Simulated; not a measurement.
# SiC (F-43m): H_i (antibonding, by C), q = +1

Wanted: the geometry of H_i (antibonding, by C) at charge +1 in SiC (F-43m), and the states that it brings. We take a cell of 54 host atoms with 1 H put in.

Program: an electronic-structure code. Level of theory: plane-wave PAW DFT, r2SCAN, HSE06 and PBE0; relaxation and single points of a defect supercell at fixed charge in a uniform background. Results are calculated unless marked as measured.

## (1) Set-up

The cell holds 55 atoms: 27 Si, 27 C and 1 H. Cell: a = 9.242 Å, b = 9.242 Å, c = 9.242 Å, α = 60.0°, β = 60.0°, γ = 60.0°. It derives from SiC (space group F-43m). Nearest the centre at fractional (0.465, 0.465, 0.271): H55 at 0.00 Å, C28 at 1.10 Å, Si33 at 1.84 Å, Si45 at 1.84 Å, Si27 at 1.84 Å, C44 at 2.27 Å, C32 at 2.27 Å, C26 at 2.27 Å. The cell carries charge +1.

Structure file:

```xyz
55
Lattice="0.0000 6.5349 6.5349 6.5349 0.0000 6.5349 6.5349 6.5349 0.0000" Properties=species:S:1:pos:R:3 pbc="T T T"
Si    0.0000    0.0000    0.0000
C     1.0891    1.0891    1.0891
Si    2.1783    2.1783    0.0000
C     3.2674    3.2674    1.0891
Si    4.3566    4.3566    0.0000
C     5.4457    5.4457    1.0891
Si    2.1783    0.0000    2.1783
C     3.2674    1.0891    3.2674
Si    4.3566    2.1783    2.1783
C     5.4457    3.2674    3.2674
Si    6.5349    4.3566    2.1783
C     7.6240    5.4457    3.2674
Si    4.3566    0.0000    4.3566
C     5.4457    1.0891    5.4457
Si    6.5349    2.1783    4.3566
C     7.6240    3.2674    5.4457
Si    8.7132    4.3566    4.3566
C     9.8023    5.4457    5.4457
Si    0.0000    2.1783    2.1783
C     1.0891    3.2674    3.2674
Si    2.1783    4.3566    2.1783
C     3.2674    5.4457    3.2674
Si    4.3566    6.5349    2.1783
C     5.4457    7.6240    3.2674
Si    2.1783    2.1783    4.3566
C     3.2674    3.2674    5.4457
Si    4.3566    4.3566    4.3566
C     5.4457    5.4457    5.4457
Si    6.5349    6.5349    4.3566
C     7.6240    7.6240    5.4457
Si    4.3566    2.1783    6.5349
C     5.4457    3.2674    7.6240
Si    6.5349    4.3566    6.5349
C     7.6240    5.4457    7.6240
Si    8.7132    6.5349    6.5349
C     9.8023    7.6240    7.6240
Si    0.0000    4.3566    4.3566
C     1.0891    5.4457    5.4457
Si    2.1783    6.5349    4.3566
C     3.2674    7.6240    5.4457
Si    4.3566    8.7132    4.3566
C     5.4457    9.8023    5.4457
Si    2.1783    4.3566    6.5349
C     3.2674    5.4457    7.6240
Si    4.3566    6.5349    6.5349
C     5.4457    7.6240    7.6240
Si    6.5349    8.7132    6.5349
C     7.6240    9.8023    7.6240
Si    4.3566    4.3566    8.7132
C     5.4457    5.4457    9.8023
Si    6.5349    6.5349    8.7132
C     7.6240    7.6240    9.8023
Si    8.7132    8.7132    8.7132
C     9.8023    9.8023    9.8023
H     4.8107    4.8107    6.0808
```

Screening for the image-charge correction: ε∞ = 7.06, ε0 = 10.43, computed on the host (DFPT, PBEsol, on the r2SCAN cell), and a cell off the functional's own equilibrium shifts the ionic part.

The cell's shortest repeat is 9.2 Å.

## (2) Relaxing the atoms, r2SCAN

Random displacements of about 0.05 Å break the site symmetry at the start, so that the relaxation can reach a distorted minimum if there is one. Forces are taken on a 2×2×2 shifted mesh. The cell holds 1 electron fewer than the neutral one, with a uniform background that keeps it neutral on the whole.

Input file qp1.relax/input.yaml:

```yaml
crystal:
  lattice:
    - [0.0, 2.17829624, 2.17829624]
    - [2.17829624, 0.0, 2.17829624]
    - [2.17829624, 2.17829624, 0.0]
  atoms:
    - { symbol: Si, position: [0.0, 0.0, 0.0] }
    - { symbol: C, position: [0.25, 0.25, 0.25] }
  supercell: [3, 3, 3]
  defects:
    - { interstitial: { symbol: H, position: [0.465256, 0.465256, 0.2709] } }
total_charge: 1
basis:
  ecutwfc: 500
  xc_grid: 2
hamiltonian:
  xc: r2scan
  pseudopotentials: { kind: paw, paw: { folder: soft_1 } }
kpoints:
  mp_grid: { grid: [2, 2, 2], shift: [0.5, 0.5, 0.5] }
scf:
  occupations: { method: fixed }
  max_iter: 80
output:
  forces: true
  charged_corrections:
    epsilon: 7.06
    static_epsilon: 10.43
    defect_position: [0.465256, 0.465256, 0.2709]
relax:
  f_tol: 0.02
  max_steps: 60
  random_displacement: { amplitude: 0.05, seed: 9822 }
checkpoint:
  write: "../qp1.relax.run"
  compress: false
  write_wavefunctions: true
  write_every: 100000
```

Command:

```bash
$ dft run input.yaml --threads 4 --pin off --max-ram 18841MiB --backend cpu --events-out ev --progress --plain --runs-dir out
```

Numbers of over 12 decimals in the logs are rounded to 6 here.

Log:

```text
[... repeated set-up lines and file paths are left out, and long positions are rounded to six places ...]
Engine: dft, aarch64-unknown-linux-gnu
Pseudopotentials: kind: paw
Pseudopotential: Si, paw, valence charge 4, recommended cutoff 500 eV (meta_gga), soft_1/Si.paw
Pseudopotential: C, paw, valence charge 4, recommended cutoff 500 eV (meta_gga), soft_1/C.paw
Pseudopotential: H, paw, valence charge 1, recommended cutoff 500 eV (meta_gga), soft_1/H.paw
Functional definition: r2SCAN
  parameter k0 = 0.174
  parameter k1 = 0.065
  parameter a1 = 4.9479
  exchange = r2scan_x(k0 = k0, k1 = k1, a1 = a1)
  correlation = r2scan_c
Crystal: 55 atoms, lattice volume = 558.142 Å³
Basis set: ecut = 500 eV, 14163 PW (Γ), exchange–correlation on 144×144×144 points (8 copies of the dense FFT grid, shifted against one another)
Bands: 163, of which v1, the nominal top of the filled ones, is band 108 counted from 1 (107 counted from 0)
Symmetry: 1 space group operations
k-points: 4 of 8 (time reversal used)
Non-local potential: Si, projectors of the file, l = 0: 2, l = 1: 2, l = 2: 1
Non-local potential: C, projectors of the file, l = 0: 2, l = 1: 2, l = 2: 1
Non-local potential: H, projectors of the file, l = 0: 2, l = 1: 1
PAW form: soft (Blöchl's): semilocal exchange-correlation on the pseudo side does not see the compensation charge
PAW frozen core: Si, regenerated for the run's functional (the file was generated under x = pbe(κ = 0.804, μ = 0.219515), c = pbe(β = 0.066725))
PAW frozen core: C, regenerated for the run's functional (the file was generated under x = pbe(κ = 0.804, μ = 0.219515), c = pbe(β = 0.066725))
PAW one-centre angular grid: Si, 302 points (default); XC on 160 Gauss nodes
PAW one-centre angular grid: C, 302 points (default); XC on 219 of its mesh's 2255 points in the sphere
PAW one-centre angular grid: H, 302 points (default); XC on 160 Gauss nodes
Initial density: superposition of atomic densities (chi_scale 0.1, normalization cell, long waves kept (reshape's long-wave potential 0.01 eV rms))
Initial wavefunctions: pseudopotential atomic-orbital guess
Functional: x = r2scan, c = r2scan; τ floored in thin density (d = 2e-4 eV/Å³)
SCF iter   1: F=—  HF=-24119.804225 eV  |F-HF|=—  |Δ(HF+E_count)|=         —  Δρ=1.36e-1  dr2=1.29e2  dr2_τ=1.43e1  ethr=3.10e-3  ⟨swp⟩=5.0  Hψ=2284  notcnv=0  defer=207
preconditioner: auto → Resta (q_TF=auto, 2.329 Å⁻¹)  ε∞=3.8  [insulator: Δε(μ)=3.704 eV  Ē_g=13.684 eV  n_scr=112 (ndim 8)  ℏωp=23.1 eV  f_vac=0.000  ε∞_Penn≈3.8]
SCF iter   2: F=—  HF=-24087.113319 eV  |F-HF|=—  |Δ(HF+E_count)|=    3.27e1  Δρ=5.01e-2  dr2=1.34e1  dr2_τ=1.46e0  ethr=3.10e-3  ⟨swp⟩=3.0  Hψ=1484  notcnv=0  defer=202
SCF iter   3: F=—  HF=-24087.778843 eV  |F-HF|=—  |Δ(HF+E_count)|=   6.66e-1  Δρ=1.91e-2  dr2=1.33e0  dr2_τ=4.47e-2  ethr=3.10e-3  ⟨swp⟩=2.0  Hψ=975  notcnv=0  defer=206
SCF iter   4: F=—  HF=-24088.037726 eV  |F-HF|=—  |Δ(HF+E_count)|=   2.59e-1  Δρ=1.67e-3  dr2=1.02e-2  dr2_τ=1.57e-3  ethr=6.18e-4  ⟨swp⟩=3.0  Hψ=902  notcnv=0  defer=208
SCF iter   5: F=—  HF=-24088.039756 eV  |F-HF|=—  |Δ(HF+E_count)|=   2.03e-3  Δρ=4.49e-4  dr2=1.09e-3  dr2_τ=1.32e-4  ethr=4.74e-6  ⟨swp⟩=2.2  Hψ=886  notcnv=0  defer=212
SCF iter   6: F=—  HF=-24088.039698 eV  |F-HF|=—  |Δ(HF+E_count)|=   5.89e-5  Δρ=1.22e-4  dr2=9.18e-5  dr2_τ=1.18e-5  ethr=5.04e-7  ⟨swp⟩=2.0  Hψ=1084  notcnv=0  defer=212
SCF iter   7: F=-24088.039702 eV  HF=-24088.039701 eV  |F-HF|=8.35e-7  |Δ(HF+E_count)|=   3.35e-6  Δρ=2.75e-5  dr2=3.35e-6  dr2_τ=1.80e-7  ethr=4.63e-9  ⟨swp⟩=5.0  Hψ=2288  notcnv=0
SCF 1 converged in 7 iterations: F = -24088.039702 eV  dr2 = 3.35e-6
  greatest PAW one-centre occupation: 0.677 electrons in one spin orbital (limit 2), on the C atom at site 27 (counted from 0), in its partial waves of l = 0
relax step   1: F+E_penalty+E_count = -24088.03970171 eV  Δ(F+E_penalty+E_count) = +0.000e0 eV  max|allowed force component| = 3.582e0 eV/Å  Δτ_max = 0.0000 Å  (7 SCF iters, dr2 threshold 1.00e-5 eV, accepted)
[... the SCF cycles and remarks between the steps are left out from here to the last step ...]
relax step   2: F+E_penalty+E_count = -24089.92387814 eV  Δ(F+E_penalty+E_count) = -1.884e0 eV  max|allowed force component| = 1.434e0 eV/Å  Δτ_max = 0.0902 Å  (6 SCF iters, dr2 threshold 1.00e-4 eV, accepted)
relax step   3: F+E_penalty+E_count = -24090.41583593 eV  Δ(F+E_penalty+E_count) = -4.920e-1 eV  max|allowed force component| = 4.122e-1 eV/Å  Δτ_max = 0.0675 Å  (5 SCF iters, dr2 threshold 1.00e-4 eV, accepted)
relax step   4: F+E_penalty+E_count = -24090.42372567 eV  Δ(F+E_penalty+E_count) = -7.890e-3 eV  max|allowed force component| = 7.196e-2 eV/Å  Δτ_max = 0.0145 Å  (4 SCF iters, dr2 threshold 1.40e-5 eV, accepted)
relax step   5: F+E_penalty+E_count = -24090.42390122 eV  Δ(F+E_penalty+E_count) = -1.756e-4 eV  max|allowed force component| = 1.412e-2 eV/Å  Δτ_max = 0.0022 Å  (4 SCF iters, accepted)
relax step   6: F+E_penalty+E_count = -24090.42392275 eV  Δ(F+E_penalty+E_count) = -2.153e-5 eV  max|allowed force component| = 8.758e-3 eV/Å  Δτ_max = 0.0011 Å  (3 SCF iters, accepted)
relax step   7: F+E_penalty+E_count = -24090.42394938 eV  Δ(F+E_penalty+E_count) = -2.664e-5 eV  max|allowed force component| = 1.447e-2 eV/Å  Δτ_max = 0.0027 Å  (3 SCF iters, accepted)
relax step   8: F+E_penalty+E_count = -24090.42400388 eV  Δ(F+E_penalty+E_count) = -5.450e-5 eV  max|allowed force component| = 2.295e-2 eV/Å  Δτ_max = 0.0068 Å  (4 SCF iters, accepted)
relax step   9: F+E_penalty+E_count = -24090.42427994 eV  Δ(F+E_penalty+E_count) = -2.761e-4 eV  max|allowed force component| = 6.865e-2 eV/Å  Δτ_max = 0.0554 Å  (5 SCF iters, dr2 threshold 5.27e-7 eV, accepted)
relax step  10: F+E_penalty+E_count = -24090.42463850 eV  Δ(F+E_penalty+E_count) = -3.586e-4 eV  max|allowed force component| = 6.577e-2 eV/Å  Δτ_max = 0.0117 Å  (3 SCF iters, dr2 threshold 4.71e-6 eV, accepted)
relax step  11: F+E_penalty+E_count = -24090.42301457 eV  Δ(F+E_penalty+E_count) = +1.624e-3 eV  max|allowed force component| = 3.689e-1 eV/Å  Δτ_max = 0.1378 Å  (5 SCF iters, dr2 threshold 3.97e-6 eV, rejected (line search))
relax step  12: F+E_penalty+E_count = -24090.42757474 eV  Δ(F+E_penalty+E_count) = -2.936e-3 eV  max|allowed force component| = 6.190e-2 eV/Å  Δτ_max = 0.0689 Å  (6 SCF iters, accepted)
relax step  13: F+E_penalty+E_count = -24090.42751764 eV  Δ(F+E_penalty+E_count) = +5.710e-5 eV  max|allowed force component| = 1.768e-1 eV/Å  Δτ_max = 0.0960 Å  (5 SCF iters, dr2 threshold 3.39e-6 eV, rejected (line search))
relax step  14: F+E_penalty+E_count = -24090.42920146 eV  Δ(F+E_penalty+E_count) = -1.627e-3 eV  max|allowed force component| = 2.955e-2 eV/Å  Δτ_max = 0.0480 Å  (5 SCF iters, accepted)
SCF iter   1: F=—  HF=-24090.429810 eV  |F-HF|=—  |Δ(HF+E_count)|=         —  Δρ=6.78e-4  dr2=1.92e-3  dr2_τ=6.65e-4  ethr=6.28e-6  ⟨swp⟩=5.5  Hψ=1510  notcnv=0  defer=212
SCF iter   2: F=—  HF=-24090.429828 eV  |F-HF|=—  |Δ(HF+E_count)|=   1.79e-5  Δρ=3.65e-4  dr2=4.66e-4  dr2_τ=1.19e-5  ethr=8.90e-7  ⟨swp⟩=2.0  Hψ=779  notcnv=0  defer=211
SCF iter   3: F=—  HF=-24090.429837 eV  |F-HF|=—  |Δ(HF+E_count)|=   9.28e-6  Δρ=4.78e-5  dr2=7.96e-6  dr2_τ=1.16e-6  ethr=2.16e-7  ⟨swp⟩=2.0  Hψ=885  notcnv=0  defer=205
SCF iter   4: F=—  HF=-24090.429602 eV  |F-HF|=—  |Δ(HF+E_count)|=   2.36e-4  Δρ=1.26e-5  dr2=6.21e-7  dr2_τ=8.78e-8  ethr=3.69e-9  ⟨swp⟩=2.0  Hψ=890  notcnv=0  defer=195
SCF iter   5: F=-24090.429602 eV  HF=-24090.429602 eV  |F-HF|=8.93e-9  |Δ(HF+E_count)|=   1.93e-7  Δρ=2.45e-6  dr2=2.66e-8  dr2_τ=2.82e-9  ethr=4.63e-11  ⟨swp⟩=5.0  Hψ=2284  notcnv=0
SCF 15 converged in 5 iterations: F = -24090.429602 eV  dr2 = 2.66e-8
relax step  15: F+E_penalty+E_count = -24090.42960172 eV  Δ(F+E_penalty+E_count) = -4.003e-4 eV  max|allowed force component| = 3.772e-3 eV/Å  Δτ_max = 0.0269 Å  (5 SCF iters, accepted)
NSCF: frozen V_eff on 4 k-points
the band table was solved once a step of the walk had ended and its energy, with any forces and stress, was formed, with the checks that follow a solve (3735 applications of the Hamiltonian). They found nothing against the state; [...]
iter 1 solved again at ethr=1.23e-11 eV; its pass at ethr=3.10e-3 eV (dr2=2.66e-8 eV) is discarded
SCF iter   1: F=—  HF=-24090.429602 eV  |F-HF|=—  |Δ(HF+E_count)|=         —  Δρ=2.45e-6  dr2=2.66e-8  dr2_τ=2.82e-9  ethr=1.23e-11  ⟨swp⟩=1.0  Hψ=1820  notcnv=0
SCF iter   2: F=-24090.429602 eV  HF=-24090.429602 eV  |F-HF|=6.16e-9  |Δ(HF+E_count)|=   8.40e-9  Δρ=1.40e-6  dr2=8.03e-9  dr2_τ=3.14e-10  ethr=1.23e-11  ⟨swp⟩=3.0  Hψ=1532  notcnv=0
SCF 16 converged in 2 iterations: F = -24090.429602 eV  dr2 = 8.03e-9
NSCF: frozen V_eff on 4 k-points
the band table was solved once a step of the walk had ended and its energy, with any forces and stress, was formed, with the checks that follow a solve (2450 applications of the Hamiltonian). They found nothing against the state; [...]
SCF converged after 2 iterations
Free energy (F): -24090.429602 eV
Harris-Foulkes:  -24090.429602 eV  (|F-HF|=6.16e-9)
Internal energy: -24090.429602 eV  (E = F + TS)
E sigma→0 (E₀):  -24090.429602 eV
Fermi energy:    9.295088 eV
--- Per-component energies (eV) ---
  E_band       = 685.588306
  E_kinetic    = 3614.569213
  E_local      = -2572.679100  (includes V_loc(G=0)·N_el)
  E_nonlocal   = 1184.732880
  E_hartree    = 872.899744
  E_xc         = -2739.034151
  E_vxc        = -3181.138914  (∫ρ·V_xc dr)
  E_paw        = -16737.950190  (= ΣΔE_a)
  E_vpaw       = -253.605528  (= ΣTr[D̂ρ^β])
  E_aug_tail   = 0.000317  (compensation charges beyond the density's cutoff)
  E_vtau       = 147.909960  (kinetic-family band-sum trace: ∫τ·v_τ [+ j·A + Jᵃ·Aᵃ] dr)
  E_ewald      = -7710.235726
  E_core_change = -2.732589  (= ΣΔE_core)
  E_smearing   = -0.000000  (= −TS)
  E_closure    = 0.000000  (closes the sum)
  E_deformation_potential = 18.133696  (in the stress; not in F)
  Σ components = -24090.429602   (vs F -24090.429602, Δ=0.00e0)
--- Forces (eV/Å), atoms counted from 1 ---
  atom   1  Si    -0.00023870    -0.00050021     0.00008829
  atom   2  C      0.00013292     0.00026512    -0.00037266
  [... 23 atoms left out ...]
  atom  26  C     -0.00101529    -0.00075826    -0.00113556
  atom  27  Si     0.00005278     0.00126460     0.00024047
  atom  28  C      0.00151069    -0.00115983     0.00156745
  [... 3 atoms left out ...]
  atom  32  C     -0.00036329     0.00117971    -0.00128716
  atom  33  Si     0.00097135     0.00332983     0.00130993
  [... 9 atoms left out ...]
  atom  43  Si     0.00035938     0.00005969     0.00083606
  atom  44  C      0.00026538     0.00000996    -0.00029512
  atom  45  Si     0.00279507     0.00016962     0.00062978
  [... 3 atoms left out ...]
  atom  49  Si    -0.00022086    -0.00082279     0.00010191
  [... 5 atoms left out ...]
  atom  55  H     -0.00039200     0.00027990    -0.00377732
  max |Σ_I F_I| component: 1.85e-3 eV/Å
--- Charged-cell corrections in eV (Makov–Payne, q = +1.000 e, ε = 10.430) ---
  F (periodic)     = -24090.429602  (uncorrected; the corrections below are reported, never added to it)
  E_corr1          = +0.242156  (monopole, q²α_M/2εL)
  F Makov-Payne    = -24090.187446  (F + E_corr1; no measured alignment; for a localised charge, not one spread in a band: unchecked)
  no potential alignment in this run, which stands beside a crystal: run the host's input off dft write-host-input, and read the two finished runs by dft place-levels (neither reads a slab, a wire or a sheet, whose cell leaves a vacuum)
--- Band table (eV) ---
  k-point 0: bands = ["-6.8716", "-5.9110", "-5.3325", "-4.8677", [... 155 left out ...] "17.9034", "18.3084", "18.4102", "18.4181"]
  k-point 1: bands = ["-6.6472", "-6.0320", "-5.7063", "-5.3305", [... 155 left out ...] "17.9744", "18.0436", "18.0507", "18.2875"]
  [... further k-points left out ...]
--- Relaxed structure (15 steps of the walk, 13 accepted, 0 SCFs on fresh bases) ---
  F+E_penalty+E_count = -24090.42960172 eV   max|allowed force component| = 3.772e-3 eV/Å
  atoms:
    - { symbol: Si, position: [-0.000409, -5.593611286655291e-5, 0.000524] }
    - { symbol: C, position: [0.083322, 0.083793, 0.082998] }
    [... 23 atoms left out ...]
    - { symbol: C, position: [0.415492, 0.415686, 0.084770] }
    - { symbol: Si, position: [0.324953, 0.323211, 0.334313] }
    - { symbol: C, position: [0.421853, 0.420426, 0.409832] }
    [... 3 atoms left out ...]
    - { symbol: C, position: [0.415930, 0.750814, 0.084479] }
    - { symbol: Si, position: [0.328467, 0.680171, 0.334038] }
    [... 9 atoms left out ...]
    - { symbol: Si, position: [0.667269, 0.331763, 0.000663] }
    - { symbol: C, position: [0.750136, 0.416567, 0.084011] }
    - { symbol: Si, position: [0.677808, 0.329141, 0.333195] }
    [... 3 atoms left out ...]
    - { symbol: Si, position: [0.667097, 0.667476, 0.000556] }
    [... 5 atoms left out ...]
    - { symbol: H, position: [0.443301, 0.466171, 0.266627] }
```

Elapsed: 3.7 min, on 4 threads of Arm Neoverse V2, shared host; peak memory 2.7 GiB.

The steps of the relaxation:

| step | energy less that of the first step (eV) | largest force component (eV/Å) |
| --- | --- | --- |
| 1 | 0.0000 | 3.5820 |
| 2 | -1.8842 | 1.4336 |
| 3 | -2.3761 | 0.4122 |
| 4 | -2.3840 | 0.0720 |
| 5 | -2.3842 | 0.0141 |
| 6 | -2.3842 | 0.0088 |
| 7 | -2.3842 | 0.0145 |
| 8 | -2.3843 | 0.0230 |
| 9 | -2.3846 | 0.0687 |
| 10 | -2.3849 | 0.0658 |
| 11 | -2.3833 | 0.3689 |
| 12 | -2.3879 | 0.0619 |
| 13 | -2.3878 | 0.1768 |
| 14 | -2.3895 | 0.0296 |
| 15 | -2.3899 | 0.0038 |

Relaxation steps 11, 13 were tried and not accepted.

The atoms that moved most (Å, from the sites as typed, ahead of the random displacement, the mean shift of all atoms taken out):

| atom | dx | dy | dz | length |
| --- | --- | --- | --- | --- |
| H55 | -0.025 | -0.169 | -0.135 | 0.218 |
| Si27 | -0.062 | -0.046 | -0.118 | 0.142 |
| Si33 | 0.090 | -0.025 | 0.059 | 0.111 |
| Si45 | -0.031 | 0.074 | 0.048 | 0.093 |
| C28 | -0.023 | -0.009 | 0.061 | 0.066 |
| C34 | 0.018 | 0.017 | 0.019 | 0.032 |
| C30 | -0.020 | -0.020 | 0.008 | 0.029 |
| C22 | -0.010 | 0.019 | -0.013 | 0.025 |

The largest force component ends at 0.0038 eV/Å, within the tolerance of 0.02 eV/Å. The energy fell by 2.39 eV, counted from the randomly displaced start.

Neighbours of H55 at the end:

| atom | distance (Å) |
| --- | --- |
| C28 | 1.110 |
| Si27 | 1.808 |
| Si33 | 1.974 |
| C26 | 2.108 |
| Si45 | 2.119 |
| C32 | 2.269 |
| C44 | 2.406 |
| Si31 | 2.573 |

(Continued in part 2 of 2.)

[Logs are printed without paths, hosts, clocks, repeated set-up lines and the standing remarks that a program may print on its own settings, such as how far it seeks lower states.]

[Hosts, paths, dates, database ids (printed as entryN), source tags and the programs' standing remarks are cut or masked in the printed files.]

[A defect's name tells the site on which it was built; relaxed atoms can leave that site.]

[For some hosts the program warned that the k-mesh of the response run may be too coarse for force constants and the static dielectric constant; such warnings are not shown here.]
